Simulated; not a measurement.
# Resistivity from frozen vibrations: W(100) with 4 thermally displaced layers, 2x2, part 2 of 2

Aim: the resistivity of W at 80 K from frozen thermal displacements between perfect leads. The measured value for the pure metal at this temperature is 0.606 µΩ cm (CRC Handbook of Chemistry and Physics, 84th ed., 2003, Electrical Resistivity of Pure Metals).

unnamed code; plane-wave DFT, PBE, PAW files; ballistic transport by layer matching (Landauer), zero bias; PAW set soft_1.

So far, open channels per spin nearest the Fermi level: step 2 (with 4 displaced layers) 5.66.

### Step 3. With 8 displaced layers

Each atom of 8 layers is moved at random, by amounts drawn from a normal law 0.0249 Å wide in each direction from the Debye model (400 K) at 80 K. A fresh draw is used; the growth of the resistance with length is what counts.

System of this step: W(100) with 8 thermally displaced layers, 2x2. The cell holds 72 atoms: 72 W. Its edges and angles: a = 6.330 Å, b = 6.330 Å, c = 28.483 Å, α = 90.0°, β = 90.0°, γ = 90.0°. It derives from W. Regions: lead, 40 atoms (40 W); scattering region, 32 atoms (32 W). The structure is stacked along c, and the current runs across the ab planes.

Contents of input.yaml:

```yaml
crystal:
  lattice:
    - [6.3296, 0.0, 0.0]
    - [0.0, 6.3296, 0.0]
    - [0.0, 0.0, 28.4832]
  atoms:
    - { symbol: W, position: [0.0, 0.0, 0.0277777778] }
    - { symbol: W, position: [0.0, 0.5, 0.0277777778] }
    - { symbol: W, position: [0.5, 0.0, 0.0277777778] }
    - { symbol: W, position: [0.5, 0.5, 0.0277777778] }
    - { symbol: W, position: [0.25, 0.25, 0.0833333333] }
    - { symbol: W, position: [0.25, 0.75, 0.0833333333] }
    - { symbol: W, position: [0.75, 0.25, 0.0833333333] }
    - { symbol: W, position: [0.75, 0.75, 0.0833333333] }
    - { symbol: W, position: [0.0, 0.0, 0.1388888889] }
    - { symbol: W, position: [0.0, 0.5, 0.1388888889] }
    - { symbol: W, position: [0.5, 0.0, 0.1388888889] }
    - { symbol: W, position: [0.5, 0.5, 0.1388888889] }
    - { symbol: W, position: [0.25, 0.25, 0.1944444444] }
    - { symbol: W, position: [0.25, 0.75, 0.1944444444] }
    - { symbol: W, position: [0.75, 0.25, 0.1944444444] }
    - { symbol: W, position: [0.75, 0.75, 0.1944444444] }
    - { symbol: W, position: [0.0, 0.0, 0.25] }
    - { symbol: W, position: [0.0, 0.5, 0.25] }
    - { symbol: W, position: [0.5, 0.0, 0.25] }
    - { symbol: W, position: [0.5, 0.5, 0.25] }
    - { symbol: W, position: [0.257097364, 0.2551807224, 0.3058684145] }
    - { symbol: W, position: [0.2452399472, 0.7499824534, 0.3061302486] }
    - { symbol: W, position: [0.7449246263, 0.2515565446, 0.305931868] }
    - { symbol: W, position: [0.7527419921, 0.7453352833, 0.3049762861] }
    - { symbol: W, position: [0.9982807061, 0.99539168, 0.3626337932] }
    - { symbol: W, position: [0.9980464083, 0.5012959436, 0.3608847508] }
    - { symbol: W, position: [0.5062379362, 0.0052014327, 0.3616655624] }
    - { symbol: W, position: [0.4913194888, 0.500204963, 0.3617096255] }
    - { symbol: W, position: [0.2539550082, 0.2475658158, 0.4182616967] }
    - { symbol: W, position: [0.2447982916, 0.7473939752, 0.4174852306] }
    - { symbol: W, position: [0.7501932458, 0.2578882293, 0.4168317006] }
    - { symbol: W, position: [0.7475055939, 0.7485126256, 0.4157114526] }
    - { symbol: W, position: [0.9949667042, 0.0024834443, 0.4727309879] }
    - { symbol: W, position: [0.0050997876, 0.4970273044, 0.4737009052] }
    - { symbol: W, position: [0.4988678643, 0.0062022271, 0.4718433517] }
    - { symbol: W, position: [0.4971026357, 0.500984005, 0.4731251796] }
    - { symbol: W, position: [0.2506342814, 0.2476933666, 0.5266036436] }
    - { symbol: W, position: [0.2444788485, 0.7519802698, 0.528644195] }
    - { symbol: W, position: [0.7493527776, 0.2457676449, 0.5285420587] }
    - { symbol: W, position: [0.7449560136, 0.7471909381, 0.5283214309] }
    - { symbol: W, position: [0.9911357894, 0.0015220652, 0.5828241518] }
    - { symbol: W, position: [0.0004304967, 0.4997017813, 0.5835102689] }
    - { symbol: W, position: [0.5027346223, 0.9970124767, 0.5845772932] }
    - { symbol: W, position: [0.5028603753, 0.5033238021, 0.5843530817] }
    - { symbol: W, position: [0.2531026266, 0.2533251652, 0.6389550652] }
    - { symbol: W, position: [0.2443793643, 0.7494680031, 0.6382152383] }
    - { symbol: W, position: [0.7443952483, 0.2510181494, 0.6383911678] }
    - { symbol: W, position: [0.7459431864, 0.7458911995, 0.6391238673] }
    - { symbol: W, position: [0.001412953, 0.0052096916, 0.6944322632] }
    - { symbol: W, position: [0.0041042256, 0.5055240848, 0.6954513255] }
    - { symbol: W, position: [0.4906821171, 0.0048402791, 0.6947417555] }
    - { symbol: W, position: [0.5016694057, 0.501462414, 0.6947795187] }
    - { symbol: W, position: [0.25, 0.25, 0.75] }
    - { symbol: W, position: [0.25, 0.75, 0.75] }
    - { symbol: W, position: [0.75, 0.25, 0.75] }
    - { symbol: W, position: [0.75, 0.75, 0.75] }
    - { symbol: W, position: [0.0, 0.0, 0.8055555556] }
    - { symbol: W, position: [0.0, 0.5, 0.8055555556] }
    - { symbol: W, position: [0.5, 0.0, 0.8055555556] }
    - { symbol: W, position: [0.5, 0.5, 0.8055555556] }
    - { symbol: W, position: [0.25, 0.25, 0.8611111111] }
    - { symbol: W, position: [0.25, 0.75, 0.8611111111] }
    - { symbol: W, position: [0.75, 0.25, 0.8611111111] }
    - { symbol: W, position: [0.75, 0.75, 0.8611111111] }
    - { symbol: W, position: [0.0, 0.0, 0.9166666667] }
    - { symbol: W, position: [0.0, 0.5, 0.9166666667] }
    - { symbol: W, position: [0.5, 0.0, 0.9166666667] }
    - { symbol: W, position: [0.5, 0.5, 0.9166666667] }
    - { symbol: W, position: [0.25, 0.25, 0.9722222222] }
    - { symbol: W, position: [0.25, 0.75, 0.9722222222] }
    - { symbol: W, position: [0.75, 0.25, 0.9722222222] }
    - { symbol: W, position: [0.75, 0.75, 0.9722222222] }
kpoints:
  mp_grid: { grid: [4, 4, 1] }
hamiltonian:
  xc: pbe
  pseudopotentials: { kind: paw, paw: { folder: soft_1 } }
scf:
  occupations: { method: fermi_dirac, width: 0.1 }
output:
  transmission: { leads: [[0, 4]], kmesh: [8, 8], e_range: [-0.05, 0.05], de: 0.05 }
  write_potential: true
  write_density: true
  volumetric_format: npy
```

The run is started by

```
dft run input.yaml --threads 4 --pin off --max-ram 15360MiB --backend cpu --events-out ev --progress --plain --runs-dir out
```

Numbers of over 12 decimals in the logs are rounded to 6 here.

Output:

```text
[...]
Crystal: 72 atoms, lattice volume = 1141.146 Å³
Basis set: ecut = 420 eV, 22299 PW (Γ)
Bands: 605, of which v1, the nominal top of the filled ones, is band 504 counted from 1 (503 counted from 0)
Symmetry: 1 space group operations
[...]
k-points: 10 of 16 (time reversal used)
[...]
SCF iter   1: F=—  HF=-747799.613193 eV  |F-HF|=—  |Δ(HF+E_count)|=         —  Δρ=6.30e-2  dr2=3.90e1  ethr=3.10e-3  ⟨swp⟩=5.4  Hψ=21816  notcnv=0
[...]
SCF iter   8: F=-747785.907292 eV  HF=-747785.907292 eV  |F-HF|=3.84e-9  |Δ(HF+E_count)|=   7.22e-9  Δρ=4.04e-7  dr2=5.04e-9  ethr=9.92e-12  ⟨swp⟩=6.6  Hψ=10137  notcnv=0
SCF 1 converged in 8 iterations: F = -747785.907292 eV  dr2 = 5.04e-9
[...]
transmission: 123 of 1224 steps passed
transmission: 249 of 1224 steps passed
[...]
transmission: 1224 of 1224 steps passed
SCF converged after 8 iterations
Free energy (F): -747785.907292 eV
[...]
Internal energy: -747784.665158 eV  (E = F + TS)
E sigma→0 (E₀):  -747785.286225 eV
Entropy (-TS):   -1.242133 eV (-17.252 meV/atom)
Fermi energy:    22.430481 eV
[...]
--- Band table (eV; the first three rows and the last of 10) ---
  k-point 0: bands = [... 500 lower, 22.3565, 22.3568, 22.3703, 22.3770, 22.3943, 22.4031, 22.4209, 22.4233, ... 97 higher]
  k-point 1: bands = [... 500 lower, 22.3165, 22.3238, 22.3332, 22.3454, 22.3754, 22.3898, 22.4592, 22.4681, ... 97 higher]
  k-point 2: bands = [... 500 lower, 22.4800, 22.4894, 22.5143, 22.5340, 22.5668, 22.5796, 22.6099, 22.6192, ... 97 higher]
  k-point 9: bands = [... 500 lower, 21.7012, 21.7166, 21.7588, 21.7775, 22.5181, 22.5374, 22.5574, 22.5671, ... 97 higher]
--- Transmission ---
  basis      : 349 plane waves across, 36 finite elements along
  points     : 34, standing for a mesh of 8 x 8
[...]
channels       : 5.031250e0 a spin
[...]
slowest decay  : 0.0389 /Å at (0.5000, 0.5000)
  junction   : crystal 0 to crystal 0, 0.70 to 27.60 Å
    transmission   : 4.722940e0 a spin
[...]
```

Wall time 9.3 min (4 threads of Intel Xeon 6975P-C (Granite Rapids), shared host); peak memory 8.2 GiB.

This step gave:

```
free energy                                    : -747785.9073 eV
energy at zero smearing                        : -747785.2862 eV
Fermi energy                                   : 22.43 eV
transmission per spin nearest the Fermi level  : 4.723
open channels per spin nearest the Fermi level : 5.031
step of the lead's potential                   : 1.6 meV
```

Per spin. The transmission, zone mean by energy, zero at the Fermi level:

| energy (eV) | transmission, zone mean |
| --- | --- |
| -0.0500 | 4.49 |
| 0.0000 | 4.72 |
| 0.0500 | 5.26 |

Over the solved energies the transmission per spin lies between 4.49 and 5.26, out of 5.11 channels of the lead on average (up to 5.66).

### Step 4. With 12 displaced layers

Each atom of 12 layers is moved at random, by amounts drawn from a normal law 0.0249 Å wide in each direction from the Debye model (400 K) at 80 K. A fresh draw is used; the growth of the resistance with length is what counts.

System of this step: W(100) with 12 thermally displaced layers, 2x2. The cell holds 88 atoms: 88 W. Cell: a = 6.330 Å, b = 6.330 Å, c = 34.813 Å, α = 90.0°, β = 90.0°, γ = 90.0°. It derives from W. Regions: lead, 40 atoms (40 W); scattering region, 48 atoms (48 W). The structure is stacked along c, and the current runs across the ab planes.

Contents of input.yaml:

```yaml
crystal:
  lattice:
    - [6.3296, 0.0, 0.0]
    - [0.0, 6.3296, 0.0]
    - [0.0, 0.0, 34.8128]
  atoms:
    - { symbol: W, position: [0.0, 0.0, 0.0227272727] }
    - { symbol: W, position: [0.0, 0.5, 0.0227272727] }
    - { symbol: W, position: [0.5, 0.0, 0.0227272727] }
    - { symbol: W, position: [0.5, 0.5, 0.0227272727] }
    - { symbol: W, position: [0.25, 0.25, 0.0681818182] }
    - { symbol: W, position: [0.25, 0.75, 0.0681818182] }
    - { symbol: W, position: [0.75, 0.25, 0.0681818182] }
    - { symbol: W, position: [0.75, 0.75, 0.0681818182] }
    - { symbol: W, position: [0.0, 0.0, 0.1136363636] }
    - { symbol: W, position: [0.0, 0.5, 0.1136363636] }
    - { symbol: W, position: [0.5, 0.0, 0.1136363636] }
    - { symbol: W, position: [0.5, 0.5, 0.1136363636] }
    - { symbol: W, position: [0.25, 0.25, 0.1590909091] }
    - { symbol: W, position: [0.25, 0.75, 0.1590909091] }
    - { symbol: W, position: [0.75, 0.25, 0.1590909091] }
    - { symbol: W, position: [0.75, 0.75, 0.1590909091] }
    - { symbol: W, position: [0.0, 0.0, 0.2045454545] }
    - { symbol: W, position: [0.0, 0.5, 0.2045454545] }
    - { symbol: W, position: [0.5, 0.0, 0.2045454545] }
    - { symbol: W, position: [0.5, 0.5, 0.2045454545] }
    - { symbol: W, position: [0.251258301, 0.2485860962, 0.2486379444] }
    - { symbol: W, position: [0.2495709411, 0.7468337772, 0.2507736723] }
    - { symbol: W, position: [0.7488624327, 0.250328843, 0.2493914656] }
    - { symbol: W, position: [0.7479884528, 0.7499545666, 0.2489360927] }
    - { symbol: W, position: [0.0011845195, 0.9995821388, 0.2946052678] }
    - { symbol: W, position: [0.9905523967, 0.5020211186, 0.2952413994] }
    - { symbol: W, position: [0.4979120838, 0.999069692, 0.2967556053] }
    - { symbol: W, position: [0.499803814, 0.5003412281, 0.2943894222] }
    - { symbol: W, position: [0.2564895308, 0.253614354, 0.3416732882] }
    - { symbol: W, position: [0.2501878021, 0.7536110717, 0.3411747834] }
    - { symbol: W, position: [0.7524155983, 0.2494004508, 0.3398534114] }
    - { symbol: W, position: [0.7540530709, 0.7423774162, 0.3407372351] }
    - { symbol: W, position: [0.9991943037, 0.9958917547, 0.3868027888] }
    - { symbol: W, position: [0.9992108208, 0.4982790001, 0.3867359756] }
    - { symbol: W, position: [0.4981225636, 0.0054717505, 0.3866153678] }
    - { symbol: W, position: [0.4981314117, 0.4923407587, 0.3854269517] }
    - { symbol: W, position: [0.2542814633, 0.2498006503, 0.4316153921] }
    - { symbol: W, position: [0.2564734287, 0.744947129, 0.4313987015] }
    - { symbol: W, position: [0.7481382872, 0.2523098182, 0.4313429215] }
    - { symbol: W, position: [0.7475835005, 0.7436766713, 0.4323405819] }
    - { symbol: W, position: [0.003175707, 0.9981233605, 0.4773897203] }
    - { symbol: W, position: [0.9949077473, 0.4981413383, 0.4782596914] }
    - { symbol: W, position: [0.5005346979, 0.0091014505, 0.4767088966] }
    - { symbol: W, position: [0.5022859736, 0.499229824, 0.4776779971] }
    - { symbol: W, position: [0.2499715916, 0.2477892151, 0.522105838] }
    - { symbol: W, position: [0.2620783512, 0.7496953067, 0.5212828296] }
    - { symbol: W, position: [0.7474449015, 0.252671071, 0.5223691392] }
    - { symbol: W, position: [0.7553593445, 0.7539488497, 0.5226181594] }
    - { symbol: W, position: [0.9981397516, 0.9960416849, 0.5676804637] }
    - { symbol: W, position: [0.9941966972, 0.5047446011, 0.5693211654] }
    - { symbol: W, position: [0.4950515672, 0.9953448757, 0.5669151129] }
    - { symbol: W, position: [0.4962029907, 0.4877628906, 0.5673636553] }
    - { symbol: W, position: [0.2551090711, 0.248638257, 0.6142484638] }
    - { symbol: W, position: [0.2480737543, 0.7569359762, 0.6137790545] }
    - { symbol: W, position: [0.7484951394, 0.2600550243, 0.6134039591] }
    - { symbol: W, position: [0.7451891103, 0.7507954047, 0.6136085478] }
    - { symbol: W, position: [0.0042006811, 0.9963693135, 0.6596672915] }
    - { symbol: W, position: [0.003359319, 0.4973697114, 0.6592078334] }
    - { symbol: W, position: [0.4967273341, 0.009241081, 0.6585865657] }
    - { symbol: W, position: [0.4982151576, 0.4958012356, 0.658842998] }
    - { symbol: W, position: [0.249976852, 0.25302463, 0.7041081905] }
    - { symbol: W, position: [0.2492681617, 0.744419879, 0.7039528236] }
    - { symbol: W, position: [0.7608562338, 0.2541018755, 0.7039857557] }
    - { symbol: W, position: [0.7447314547, 0.7461567871, 0.7045299184] }
    - { symbol: W, position: [0.0001368067, 0.9970676644, 0.7490784847] }
    - { symbol: W, position: [0.0056033207, 0.5017793706, 0.7497317138] }
    - { symbol: W, position: [0.4991307268, 0.9979139667, 0.747897043] }
    - { symbol: W, position: [0.5004556384, 0.4957826952, 0.7492818225] }
    - { symbol: W, position: [0.25, 0.25, 0.7954545455] }
    - { symbol: W, position: [0.25, 0.75, 0.7954545455] }
    - { symbol: W, position: [0.75, 0.25, 0.7954545455] }
    - { symbol: W, position: [0.75, 0.75, 0.7954545455] }
    - { symbol: W, position: [0.0, 0.0, 0.8409090909] }
    - { symbol: W, position: [0.0, 0.5, 0.8409090909] }
    - { symbol: W, position: [0.5, 0.0, 0.8409090909] }
    - { symbol: W, position: [0.5, 0.5, 0.8409090909] }
    - { symbol: W, position: [0.25, 0.25, 0.8863636364] }
    - { symbol: W, position: [0.25, 0.75, 0.8863636364] }
    - { symbol: W, position: [0.75, 0.25, 0.8863636364] }
    - { symbol: W, position: [0.75, 0.75, 0.8863636364] }
    - { symbol: W, position: [0.0, 0.0, 0.9318181818] }
    - { symbol: W, position: [0.0, 0.5, 0.9318181818] }
    - { symbol: W, position: [0.5, 0.0, 0.9318181818] }
    - { symbol: W, position: [0.5, 0.5, 0.9318181818] }
    - { symbol: W, position: [0.25, 0.25, 0.9772727273] }
    - { symbol: W, position: [0.25, 0.75, 0.9772727273] }
    - { symbol: W, position: [0.75, 0.25, 0.9772727273] }
    - { symbol: W, position: [0.75, 0.75, 0.9772727273] }
kpoints:
  mp_grid: { grid: [4, 4, 1] }
hamiltonian:
  xc: pbe
  pseudopotentials: { kind: paw, paw: { folder: soft_1 } }
scf:
  occupations: { method: fermi_dirac, width: 0.1 }
output:
  transmission: { leads: [[0, 4]], kmesh: [8, 8], e_range: [-0.05, 0.05], de: 0.05 }
  write_potential: true
  write_density: true
  volumetric_format: npy
```

Output:

```text
[...]
Crystal: 88 atoms, lattice volume = 1394.734 Å³
Basis set: ecut = 420 eV, 27305 PW (Γ)
Bands: 740, of which v1, the nominal top of the filled ones, is band 616 counted from 1 (615 counted from 0)
Symmetry: 1 space group operations
[...]
k-points: 10 of 16 (time reversal used)
[...]
SCF iter   1: F=—  HF=-913976.998103 eV  |F-HF|=—  |Δ(HF+E_count)|=         —  Δρ=6.29e-2  dr2=4.79e1  ethr=3.10e-3  ⟨swp⟩=5.2  Hψ=26945  notcnv=0
[...]
SCF iter   8: F=-913960.251115 eV  HF=-913960.251115 eV  |F-HF|=8.61e-9  |Δ(HF+E_count)|=   1.01e-8  Δρ=4.74e-7  dr2=1.01e-8  ethr=8.12e-12  ⟨swp⟩=6.3  Hψ=14861  notcnv=0
SCF 1 converged in 8 iterations: F = -913960.251115 eV  dr2 = 1.01e-8
[...]
transmission: 190 of 1870 steps passed
transmission: 374 of 1870 steps passed
[...]
transmission: 1870 of 1870 steps passed
SCF converged after 8 iterations
Free energy (F): -913960.251115 eV
[...]
Internal energy: -913958.766990 eV  (E = F + TS)
E sigma→0 (E₀):  -913959.509052 eV
Entropy (-TS):   -1.484124 eV (-16.865 meV/atom)
Fermi energy:    22.428441 eV
[...]
--- Band table (eV; the first three rows and the last of 10) ---
  k-point 0: bands = [... 612 lower, 22.2153, 22.2224, 22.2521, 22.2575, 22.2703, 22.2807, 22.4378, 22.4802, ... 120 higher]
  k-point 1: bands = [... 612 lower, 22.3638, 22.3681, 22.3757, 22.3810, 22.4007, 22.4096, 22.4532, 22.4570, ... 120 higher]
  k-point 2: bands = [... 612 lower, 22.4406, 22.4629, 22.4721, 22.4967, 22.5179, 22.5192, 22.5397, 22.5485, ... 120 higher]
  k-point 9: bands = [... 612 lower, 21.6826, 21.7353, 21.7381, 21.7989, 22.4979, 22.5388, 22.5503, 22.5773, ... 120 higher]
--- Transmission ---
  basis      : 349 plane waves across, 55 finite elements along
  points     : 34, standing for a mesh of 8 x 8
[...]
channels       : 5.281250e0 a spin
[...]
slowest decay  : 0.0385 /Å at (0.5000, 0.5000)
  junction   : crystal 0 to crystal 0, 0.70 to 33.93 Å
    transmission   : 4.559638e0 a spin
[...]
```

It took 11 min on 4 threads; peak memory 8.4 GiB; 43 min of CPU time.

This step gave:

```
free energy                                    : -913960.2511 eV
energy at zero smearing                        : -913959.5091 eV
transmission per spin nearest the Fermi level  : 4.560
open channels per spin nearest the Fermi level : 5.281
step of the lead's potential                   : 3 meV
```

Per spin. The transmission, zone mean by energy, zero at the Fermi level:

```
energy (eV)  transmission, zone mean
    -0.0500                     4.34
     0.0000                     4.56
     0.0500                     4.95
```

Over the solved energies the transmission per spin lies between 4.34 and 4.95, out of 5.20 channels of the lead on average (up to 5.66).

### Step 5. Resistance against length

This step: plane-wave DFT, PBE, PAW files; ballistic transport by layer matching (Landauer), zero bias; resistivity from the slope of the area resistance; PAW set soft_1.

This step gave:

```yaml
resistivity: 7.823 µΩ cm
intercept: -0.02827 fΩ m²
scatter_about_the_fit: 0.007282 fΩ m²
```

Resistance, by row:

| run | length (Å) | T | channels N | RA (fΩ m²) |
| --- | --- | --- | --- | --- |
| n4 | 6.33 | 5.34 | 5.49 | 0.02639 |
| n8 | 12.66 | 4.826 | 5.115 | 0.06046 |
| n12 | 18.99 | 4.616 | 5.198 | 0.1254 |

Area resistance against length of the displaced region:

```
length of the displaced region (Å)  area resistance (fΩ m²)
                              6.33                   0.0264
                             12.66                   0.0605
                             18.99                    0.125
```

The area resistance goes from 0.026 to 0.13 fΩ m² between 6.3 and 19.0 Å, a slope of 7.8 µΩ cm.

By hand from the end points: (0.1254 − 0.02639) fΩ m² / (18.99 − 6.33) Å = 7.8 µΩ cm, since 1 fΩ m² per Å is 1000 µΩ cm.

### Step 6. Outcome

| Property | Result |
| --- | --- |
| resistivity from the slope | 7.82 µΩ cm |
| area resistance over 6.33 Å | 0.0264 fΩ m² |
| area resistance over 12.7 Å | 0.0605 fΩ m² |
| area resistance over 19.0 Å | 0.125 fΩ m² |

The slope gives 7.8 µΩ cm. The points scatter by 0.0073 fΩ m² about the line, with one random draw a length in a 2x2 cell, so the slope is a rough value. The mean square of the displacements drawn is 0.78, 0.99 and 1.2 of the nominal one at the three lengths; with each resistance scaled back by that, the slope is 5.7 µΩ cm, the value used below. The lead's own channel count moves between the runs (5.49, 5.11 and 5.20), which shifts RA and the slope too. Read with a model of isotropic scattering on a spherical Fermi surface and the lead's 1.1×10¹⁵ S/m², this slope means a mean free path near 145 Å; over these lengths the model's slope is 1.18 times its bulk resistivity, which would be 4.9 µΩ cm. This far under the Debye temperature the model doesn't describe a real metal: frozen displacements count zero-point motion as scattering and turn electrons through all angles, while in the metal the short-wave phonons freeze out. The measured value is 0.606 µΩ cm (CRC Handbook of Chemistry and Physics, 84th ed., 2003, Electrical Resistivity of Pure Metals); the scaled slope is 9.5 times that and the corrected value 8.0: clearly high. Spin-orbit coupling is left out, which matters for W.

[Logs are printed without paths, hosts, clocks, repeated set-up lines and the standing remarks that a program may print on its own settings, such as how far it seeks lower states.]

[Hosts, paths, dates, database ids (printed as entryN), source tags and the programs' standing remarks are cut or masked in the printed files.]
